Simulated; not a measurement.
## Cr wire along [110], 8 atoms a period: bands by functional and under strain

Aim: is the Cr wire along [110], 8 atoms a period a metal or a semiconductor?

Method: DFT PBE, plane waves, PAW; relaxation of a wire's period, in the first sound run; inputs show where later runs differ.

This is a report of a sequence of runs, with most program output left out.

In doubt: warnings of the run leave room for a lower electronic state (steps 2, 3, 4, 5, 6, 8), so energies may not be the lowest and differences between runs may mislead.

### Step 1. The starting structure

The cell holds 8 atoms: 8 Cr. Cell: a = 11.075 Å, b = 8.815 Å, c = 4.031 Å, α = 90.0°, β = 90.0°, γ = 90.0°. Vacuum lies along a and b. The structure's axis is c.

### Step 2. The relaxed wire

Band widths follow the bond lengths, so the wire is relaxed first. The atoms and the third cell vector are free; the box across stays fixed as vacuum. Moments are seeded so that a magnetic state can form if it lies lower. A Fermi-Dirac smearing is set since the result may be a metal. The pressure printed is a third of the stress's trace over the whole box, vacuum included; only the stress along the axis is relaxed.

The input, input.yaml:

```yaml
crystal:
  lattice:
    - [11.075, 0.0, 0.0]
    - [0.0, 8.815, 0.0]
    - [0.0, 0.0, 4.0305086528]
  atoms:
    - { symbol: Cr, position: [0.435665914, 0.385706183, 0.0], spin: 4.0 }
    - { symbol: Cr, position: [0.693002257, 0.385706183, 0.0], spin: 4.0 }
    - { symbol: Cr, position: [0.306997743, 0.385706183, 0.5], spin: 4.0 }
    - { symbol: Cr, position: [0.435665914, 0.614322669, 0.5], spin: 4.0 }
    - { symbol: Cr, position: [0.564334086, 0.385706183, 0.5], spin: 4.0 }
    - { symbol: Cr, position: [0.693002257, 0.614322669, 0.5], spin: 4.0 }
    - { symbol: Cr, position: [0.306997743, 0.614322669, 0.0], spin: 4.0 }
    - { symbol: Cr, position: [0.564334086, 0.614322669, 0.0], spin: 4.0 }
magnetization:
  spin_polarized: true
kpoints:
  mp_grid: { grid: [1, 1, 20] }
scf:
  occupations: { method: fermi_dirac, width: 0.05 }
hamiltonian:
  xc: pbe
relax:
  cell: { fix: [a, b, alpha, beta, gamma] }
  max_steps: 60
```

The run is started by

```console
$ dft run input.yaml --threads 8 --pin off --max-ram 16384MiB --backend cpu --events-out ev --progress --plain --runs-dir out
```

Elapsed: 64 s, on 8 threads of Intel Xeon Platinum 8488C (Sapphire Rapids), shared host; peak memory 1.9 GiB.

Relaxation path:

```
step  energy less that of the first step (eV)  largest force component (eV/Å)  pressure (GPa)  volume (Å³)
   1                                   0.0000                          0.7118           -1.73       393.48
   2                                  -0.2227                          0.4485           -1.20       390.78
   3                                  -0.2921                          0.3906            1.08       380.82
   4                                  -0.1851                          0.5399            0.03       376.68
   5                                  -0.3479                          0.0335           -0.06       383.85
   6                                  -0.3486                          0.0185            0.05       383.30
   7                                  -0.3487                          0.0036            0.04       383.25
  8*                                  -0.3476                          0.0037            0.04       383.25
```

Relaxation steps marked * repeat the geometry before them on a plane-wave basis chosen anew for their cell, so energy and pressure can jump there. Relaxation step 4 was tried and not accepted.

Forces are held to the 8 operations that the run works with; a distortion that breaks them can't arise in this run.

```csv
cell as run,before,after,change
c (Å),4.031,3.926,-2.6 %
```

The atoms that moved most (Å, along periodic axes as changes of fractional coordinates times the final cell, across vacuum about the mean position):

```
atom      dx      dy     dz  length
 Cr2  -0.115   0.008  0.000   0.115
 Cr6  -0.115  -0.008  0.000   0.115
 Cr7   0.115  -0.008  0.000   0.115
 Cr3   0.115   0.008  0.000   0.115
 Cr5   0.012   0.054  0.000   0.056
 Cr8   0.012  -0.054  0.000   0.056
 Cr4  -0.012  -0.054  0.000   0.056
 Cr1  -0.012   0.054  0.000   0.056
```

Final coordinates:

```cif
data_structure
_symmetry_space_group_name_H-M 'P 1'
_symmetry_Int_Tables_number 1
_cell_length_a 11.0750
_cell_length_b 8.8150
_cell_length_c 3.9257
_cell_angle_alpha 90.000
_cell_angle_beta 90.000
_cell_angle_gamma 90.000
_cell_volume 383.25
loop_
_atom_site_label
_atom_site_type_symbol
_atom_site_fract_x
_atom_site_fract_y
_atom_site_fract_z
_atom_site_occupancy
Cr1 Cr 0.43462 0.39187 0.00000 1
Cr2 Cr 0.68262 0.38661 0.00000 1
Cr3 Cr 0.31738 0.38661 0.50000 1
Cr4 Cr 0.43462 0.60816 0.50000 1
Cr5 Cr 0.56538 0.39187 0.50000 1
Cr6 Cr 0.68262 0.61342 0.50000 1
Cr7 Cr 0.31738 0.61342 0.00000 1
Cr8 Cr 0.56538 0.60816 0.00000 1
```

This step gave:

* energy at zero smearing: -27007.2973 eV
* total moment: 5.844 μB
* absolute moment: 16.97 μB
* cell length along the wire: 3.926 Å

Site moment by atom:

```csv
atom,site moment (μB)
Cr1,-1.21
Cr2,2.36
Cr3,2.36
Cr4,-1.21
Cr5,-1.21
Cr6,2.36
Cr7,2.36
Cr8,-1.21
```

The cell's length comes to 3.926 Å with an absolute moment of 16.97 μB a cell.

### Step 3. The perfect wire

This step: DFT PBE, plane waves, PAW; channels and complex bands of a perfect wire.

At the relaxed period the Bloch states of the perfect wire are found at each energy: those that move forward count the open channels, and those that decay describe how a disturbance dies away inside the wire itself. An energy step of 0.035 eV is under the 0.039 eV that the program asks for its thermal average at 300 K.

The input, input.yaml:

```yaml
crystal:
  lattice:
    - [11.075, 0.0, 0.0]
    - [0.0, 8.815, 0.0]
    - [0.0, 0.0, 3.9257127649]
  atoms:
    - { symbol: Cr, position: [0.434623305, 0.391865474, 0.0], spin: -1.21 }
    - { symbol: Cr, position: [0.682621318, 0.386605043, 0.0], spin: 2.36 }
    - { symbol: Cr, position: [0.317378682, 0.386605043, 0.5], spin: 2.36 }
    - { symbol: Cr, position: [0.434623305, 0.608163378, 0.5], spin: -1.21 }
    - { symbol: Cr, position: [0.565376695, 0.391865474, 0.5], spin: -1.21 }
    - { symbol: Cr, position: [0.682621318, 0.613423809, 0.5], spin: 2.36 }
    - { symbol: Cr, position: [0.317378682, 0.613423809, 0.0], spin: 2.36 }
    - { symbol: Cr, position: [0.565376695, 0.608163378, 0.0], spin: -1.21 }
magnetization:
  spin_polarized: true
kpoints:
  mp_grid: { grid: [1, 1, 21] }
  band_path: { path: ["Γ", Z], npoints: 50 }
scf:
  occupations: { method: fermi_dirac, width: 0.05 }
hamiltonian:
  xc: pbe
output:
  transmission:
    e_range: [-2, 2]
    de: 0.035
    kmesh: [1, 1]
    reduced_basis: true
    leads: [[0, 0]]
  dos: { e_range: [-5, 4] }
  write_potential: true
  write_density: true
  volumetric_format: npy
  elf: true
```

Wall time 5.4 min (8 threads); peak memory 4 GiB; 36 min of CPU time.

This step gave:

```
energy at zero smearing                                   : -27007.2976 eV
total moment                                              : 5.867 μB
channels at the energy nearest the Fermi level, spin up   : 5
channels at the energy nearest the Fermi level, spin down : 4
conductance of the lead as this run defines it            : 4.771 G₀
band gap                                                  : 0 eV
```

The open channels of the lead by energy, zero at the Fermi level:

| energy (eV) | spin up | spin down |
| --- | --- | --- |
| -2.000 | 3 | 1 |
| -1.895 | 6 | 3 |
| -1.790 | 3 | 5 |
| -1.685 | 3 | 5 |
| -1.615 | 2 | 4 |
| -1.510 | 5 | 2 |
| -1.405 | 5 | 3 |
| -1.300 | 5 | 2 |
| -1.195 | 1 | 3 |
| -1.090 | 1 | 5 |
| -0.985 | 4 | 2 |
| -0.915 | 7 | 2 |
| -0.810 | 5 | 5 |
| -0.705 | 7 | 6 |
| -0.600 | 6 | 3 |
| -0.495 | 6 | 4 |
| -0.390 | 5 | 6 |
| -0.285 | 5 | 4 |
| -0.215 | 4 | 4 |
| -0.110 | 2 | 6 |
| -0.005 | 5 | 4 |
| 0.100 | 5 | 4 |
| 0.205 | 5 | 2 |
| 0.310 | 6 | 4 |
| 0.415 | 6 | 3 |
| 0.485 | 4 | 3 |
| 0.590 | 4 | 3 |
| 0.695 | 5 | 3 |
| 0.800 | 5 | 6 |
| 0.905 | 5 | 2 |
| 1.010 | 6 | 4 |
| 1.115 | 4 | 5 |
| 1.185 | 2 | 3 |
| 1.290 | 1 | 1 |
| 1.395 | 3 | 2 |
| 1.500 | 7 | 2 |
| 1.605 | 4 | 4 |
| 1.710 | 6 | 7 |
| 1.815 | 5 | 8 |
| 1.885 | 4 | 5 |

Spin up; the slowest values at each energy, most degenerate partners merged, listed up to 1.5 1/Å. Table of Im kz of the slowest decaying states by energy, zero at the Fermi level:

```
energy (eV)  decay 1 (Å⁻¹)  decay 2 (Å⁻¹)  decay 3 (Å⁻¹)  decay 4 (Å⁻¹)
    -2.0000         0.0584         0.0863          0.137          0.148
    -1.7550         0.0594          0.137          0.184          0.223
    -1.5100          0.134          0.226          0.332          0.368
    -1.2650         0.0533         0.0930          0.156          0.203
    -0.9850         0.0218         0.0384         0.0988          0.131
    -0.7400          0.115          0.231          0.250          0.260
    -0.4950         0.0628          0.155          0.240          0.382
    -0.2500         0.0757          0.151          0.234          0.380
    -0.0050          0.180          0.190          0.217          0.283
     0.2400          0.162          0.242          0.263          0.295
     0.4850         0.0365          0.149          0.159          0.222
     0.7650         0.0334          0.168          0.256          0.384
     1.0100          0.148          0.178          0.340          0.392
     1.2550         0.0544         0.0697          0.142          0.250
     1.5000         0.0947          0.157          0.189          0.248
     1.7450         0.0944          0.131          0.150          0.210
```

Spin down; the slowest values at each energy, most degenerate partners merged, listed up to 1.5 1/Å. Im kz of the slowest decaying states against energy, zero at the Fermi level:

```csv
energy (eV),decay 1 (Å⁻¹),decay 2 (Å⁻¹),decay 3 (Å⁻¹),decay 4 (Å⁻¹)
-2.000,0.129,0.151,0.151,0.243
-1.790,0.138,0.219,0.288,0.314
-1.615,0.0576,0.180,0.184,0.245
-1.405,0.0733,0.211,0.219,0.229
-1.195,0.123,0.183,0.227,0.278
-0.985,0.0357,0.0875,0.171,0.248
-0.810,0.0672,0.169,0.229,0.265
-0.600,0.0418,0.107,0.125,0.148
-0.390,0.123,0.240,0.372,0.399
-0.215,0.0587,0.0852,0.291,0.398
-0.005,0.0360,0.172,0.194,0.360
0.205,0.0291,0.0746,0.137,0.220
0.415,0.0401,0.125,0.150,0.242
0.590,0.119,0.177,0.206,0.216
0.800,0.120,0.245,0.278,0.303
1.010,0.0512,0.0797,0.253,0.255
1.185,0.0987,0.147,0.170,0.178
1.395,0.0340,0.167,0.176,0.193
1.605,0.130,0.150,0.167,0.177
1.815,0.201,0.269,0.281,0.296
```

Spin density in the ca plane at fractional y = 0.387, with atoms of Cr within 0.2 Å of it.

Ten even steps from '_' (-1.6 e/Å³) to '@' (3.2 e/Å³), each cell a mean:
```
----------------------------
----------------------------
----------------------------
----------------------------
----------------------------
----------------------------
**++==------------------==++
@@##==------------------++%%
++++--------::::--------==++
----------::......::--------
----------::____..::--------
----------::::::::----------
..::::------------------::..
__..::------------------::__
::::::--------==--------::::
----------==**##**==--------
----------++##@@##==--------
------------======----------
----------------------------
----------------------------
----------------------------
----------------------------
----------------------------
----------------------------
```
Columns run along c (3.9 Å), rows up along a (11.1 Å). Atoms in or near the plane, at fractional coordinates: Cr at (0.00, 0.43), Cr at (0.00, 0.68), Cr at (0.50, 0.32), Cr at (0.50, 0.57).

Electrostatic potential energy in the ca plane at fractional y = 0.387, with atoms of Cr within 0.2 Å of it. With pseudopotentials it is smooth inside the atoms' cores, unlike the true potential.

Ten even steps from '0' (-38 eV) to '9' (6 eV), each cell a mean:
```
99999999999999
99999999999999
99999999999999
99999999999999
88999999999998
55789999999875
00368999998510
00158998987400
01477644577621
67875100026877
88874000015888
55786311247875
00368877888510
00158888887400
01477643467631
77875100026887
99984000015899
99987311257999
99998877789999
99999999999999
99999999999999
99999999999999
99999999999999
99999999999999
```
Columns run along c (3.9 Å; values clipped at the 3rd and 97th percentile), rows up along a (11.1 Å). Atoms in or near the plane, at fractional coordinates: Cr at (0.00, 0.43), Cr at (0.00, 0.68), Cr at (0.50, 0.32), Cr at (0.50, 0.57).

Valence density in the ca plane at fractional y = 0.387, with atoms of Cr within 0.2 Å of it. It is the smooth field of the valence electrons, not physical close to the nuclei.

Ten steps, logarithmic in the rise over the least value, from '0' (0 e/Å³) to '9' (18 e/Å³), each cell a mean:
```
00000000000000
00000000000000
00000000000000
00000000000000
00000000000000
32110000000123
87521111111367
99632111112479
76432344332357
22223689853222
22224799863222
33223467642223
87532222222368
98632222222479
76432344432357
22223689853222
11124799863111
00112466531110
00000111110000
00000000000000
00000000000000
00000000000000
00000000000000
00000000000000
```
Columns run along c (3.9 Å), rows up along a (11.1 Å). Atoms in or near the plane, at fractional coordinates: Cr at (0.00, 0.43), Cr at (0.00, 0.68), Cr at (0.50, 0.32), Cr at (0.50, 0.57).

By hand: the program gives 3.7864 × 10^14 S/m² over the cell's cross-section of 97.63 Å² = 9.763 × 10^-19 m², so one cell conducts 3.697 × 10^-4 S. Divided by G0 = 2e²/h = 7.748 × 10^-5 S this is 4.77 G0, a resistance of 2.71 kΩ.

At the computed energy nearest the Fermi level there are 5 spin-up and 4 spin-down channels, and the thermal average gives 4.77 G₀.

### Step 4. Another level of theory, level LDA, cutoff 420 eV

This step: DFT LDA, plane waves, PAW; bands of a perfect wire at the PBE geometry.

The atoms stay at the PBE geometry and the functional changes. At fixed atoms LDA and the gradient-corrected functionals usually give like bands; this run checks that. Against the first PBE run of this kind, the mesh along the wire has 16 points against 21.

Changes to input.yaml since step 3:

```diff
@@ -17,3 +17,3 @@
 kpoints:
-  mp_grid: { grid: [1, 1, 21] }
+  mp_grid: { grid: [1, 1, 16] }
   band_path: { path: ["Γ", Z], npoints: 50 }
@@ -22,14 +22,2 @@
 hamiltonian:
-  xc: pbe
-output:
-  transmission:
-    e_range: [-2, 2]
-    de: 0.035
-    kmesh: [1, 1]
-    reduced_basis: true
-    leads: [[0, 0]]
-  dos: { e_range: [-5, 4] }
-  write_potential: true
-  write_density: true
-  volumetric_format: npy
-  elf: true
+  xc: lda
```

Run time: 37 s. Hardware: 8 threads; peak memory 2.2 GiB.

This step gave:

```
energy at zero smearing : -26566.7508 eV
total moment            : 5.741 μB
absolute moment         : 14.21 μB
```

Site moment by atom:

| atom | site moment (μB) |
| --- | --- |
| Cr1 | -0.93 |
| Cr2 | 2.07 |
| Cr3 | 2.07 |
| Cr4 | -0.93 |
| Cr5 | -0.93 |
| Cr6 | 2.07 |
| Cr7 | 2.07 |
| Cr8 | -0.93 |

Bands cross the Fermi level, as under PBE at the relaxed period, with an absolute moment of 14.21 μB a cell.

### Step 5. Another level of theory, level PBEsol, cutoff 420 eV

This step: DFT PBEsol, plane waves, PAW; bands of a perfect wire at the PBE geometry.

Changes to input.yaml since step 4:

```diff
@@ -22,2 +22,2 @@
 hamiltonian:
-  xc: lda
+  xc: pbesol
```

The job ended after 14 s (8 threads; peak memory 2.2 GiB).

Bands cross the Fermi level, as under PBE at the relaxed period, with an absolute moment of 16.48 μB a cell.

### Step 6. Levels at the same atoms, level r2SCAN, cutoff 500 eV

This step: DFT r2SCAN, plane waves, PAW; bands of a perfect wire at the PBE geometry.

The atoms stay at the PBE geometry and the functional changes. r2SCAN also reads the kinetic-energy density; it often gives larger moments and wider gaps than PBE, at a higher cost. Against the first PBE run of this kind, the cutoff is 500 eV against 420 and the mesh along the wire has 16 points against 21.

Changes to input.yaml since step 5:

```diff
@@ -22,2 +22,2 @@
 hamiltonian:
-  xc: pbesol
+  xc: r2scan
```

It took 43 s on 8 threads; peak memory 3.2 GiB.

Bands cross the Fermi level, as under PBE at the relaxed period, with an absolute moment of 26.05 μB a cell.

### Step 7. Another level of theory, level PBE, no spin, cutoff 420 eV

This step: DFT PBE, plane waves, PAW; bands of a perfect wire at the PBE geometry.

The same atoms without spin show what the magnetic order does to the bands. Against the first PBE run of this kind, the mesh along the wire has 16 points against 21.

The input, input.yaml:

```yaml
crystal:
  lattice:
    - [11.075, 0.0, 0.0]
    - [0.0, 8.815, 0.0]
    - [0.0, 0.0, 3.9257127649]
  atoms:
    - { symbol: Cr, position: [0.434623305, 0.391865474, 0.0] }
    - { symbol: Cr, position: [0.682621318, 0.386605043, 0.0] }
    - { symbol: Cr, position: [0.317378682, 0.386605043, 0.5] }
    - { symbol: Cr, position: [0.434623305, 0.608163378, 0.5] }
    - { symbol: Cr, position: [0.565376695, 0.391865474, 0.5] }
    - { symbol: Cr, position: [0.682621318, 0.613423809, 0.5] }
    - { symbol: Cr, position: [0.317378682, 0.613423809, 0.0] }
    - { symbol: Cr, position: [0.565376695, 0.608163378, 0.0] }
kpoints:
  mp_grid: { grid: [1, 1, 16] }
  band_path: { path: ["Γ", Z], npoints: 50 }
scf:
  occupations: { method: fermi_dirac, width: 0.05 }
hamiltonian:
  xc: pbe
```

It took 7.1 s on 8 threads; peak memory 1.6 GiB.

Bands cross the Fermi level, as under PBE at the relaxed period.

### Step 8. Strain along the wire, period over the relaxed period 1.06, k-mesh 1×1×15

This step: DFT PBE, plane waves, PAW; relaxation at a fixed period.

The period is set to 1.06 times the relaxed one and the atoms relax within it: strain changes bond lengths and angles, which shifts the bands against each other. Against the first PBE run of this kind, the mesh along the wire has 15 points against 21.

The cell differs from the one that the last finished run ended in (c 3.926 → 4.161 Å).

The input, input.yaml:

```yaml
crystal:
  lattice:
    - [11.075, 0.0, 0.0]
    - [0.0, 8.815, 0.0]
    - [0.0, 0.0, 4.1612555308]
  atoms:
    - { symbol: Cr, position: [0.434623305, 0.391865474, 0.0], spin: -1.21 }
    - { symbol: Cr, position: [0.682621318, 0.386605043, 0.0], spin: 2.36 }
    - { symbol: Cr, position: [0.317378682, 0.386605043, 0.5], spin: 2.36 }
    - { symbol: Cr, position: [0.434623305, 0.608163378, 0.5], spin: -1.21 }
    - { symbol: Cr, position: [0.565376695, 0.391865474, 0.5], spin: -1.21 }
    - { symbol: Cr, position: [0.682621318, 0.613423809, 0.5], spin: 2.36 }
    - { symbol: Cr, position: [0.317378682, 0.613423809, 0.0], spin: 2.36 }
    - { symbol: Cr, position: [0.565376695, 0.608163378, 0.0], spin: -1.21 }
magnetization:
  spin_polarized: true
kpoints:
  mp_grid: { grid: [1, 1, 15] }
  band_path: { path: ["Γ", Z], npoints: 50 }
scf:
  occupations: { method: fermi_dirac, width: 0.05 }
hamiltonian:
  xc: pbe
relax:
  max_steps: 40
  f_tol: 0.02
output:
  stress: true
```

It took 38 s on 8 threads; peak memory 2.3 GiB.

Relaxation path:

```
step  energy less that of the first step (eV)  largest force component (eV/Å)
   1                                   0.0000                          0.3176
   2                                  -0.0356                          0.2398
   3                                  -0.0722                          0.0173
   4                                  -0.0722                          0.0173
```

The run keeps the 8 symmetry operations that it works with, so distortions that break them were not tested.

The atoms that moved most (Å):

```
atom      dx      dy     dz  length
 Cr2  -0.054   0.022  0.000   0.059
 Cr6  -0.054  -0.022  0.000   0.059
 Cr3   0.054   0.022  0.000   0.059
 Cr7   0.054  -0.022  0.000   0.059
 Cr8   0.014  -0.039  0.000   0.041
 Cr4  -0.014  -0.039  0.000   0.041
 Cr5   0.014   0.039  0.000   0.041
 Cr1  -0.014   0.039  0.000   0.041
```

The relaxed structure:

```xyz
8
Lattice="11.0750 0.0000 0.0000 0.0000 8.8150 0.0000 0.0000 0.0000 4.1613" Properties=species:S:1:pos:R:3
Cr    4.7992    3.4931    0.0000
Cr    7.5057    3.4296    0.0000
Cr    3.5693    3.4296    2.0806
Cr    4.7992    5.3221    2.0806
Cr    6.2758    3.4931    2.0806
Cr    7.5057    5.3857    2.0806
Cr    3.5693    5.3857    0.0000
Cr    6.2758    5.3221    0.0000
```

Numbers from this step:

```yaml
energy_at_zero_smearing: -27007.2442 eV
total_moment: 5.625 μB
absolute_moment: 18.18 μB
```

Site moment by atom:

```csv
atom,site moment (μB)
Cr1,-1.36
Cr2,2.40
Cr3,2.40
Cr4,-1.36
Cr5,-1.36
Cr6,2.40
Cr7,2.40
Cr8,-1.36
```

Bands cross the Fermi level, as under PBE at the relaxed period, with an absolute moment of 18.18 μB a cell.

(Part 1 of 2 ends here.)

[Logs are printed without paths, hosts, clocks, repeated set-up lines and the standing remarks that a program may print on its own settings, such as how far it seeks lower states.]

[Hosts, paths, dates, database ids (printed as entryN), source tags and the programs' standing remarks are cut or masked in the printed files.]
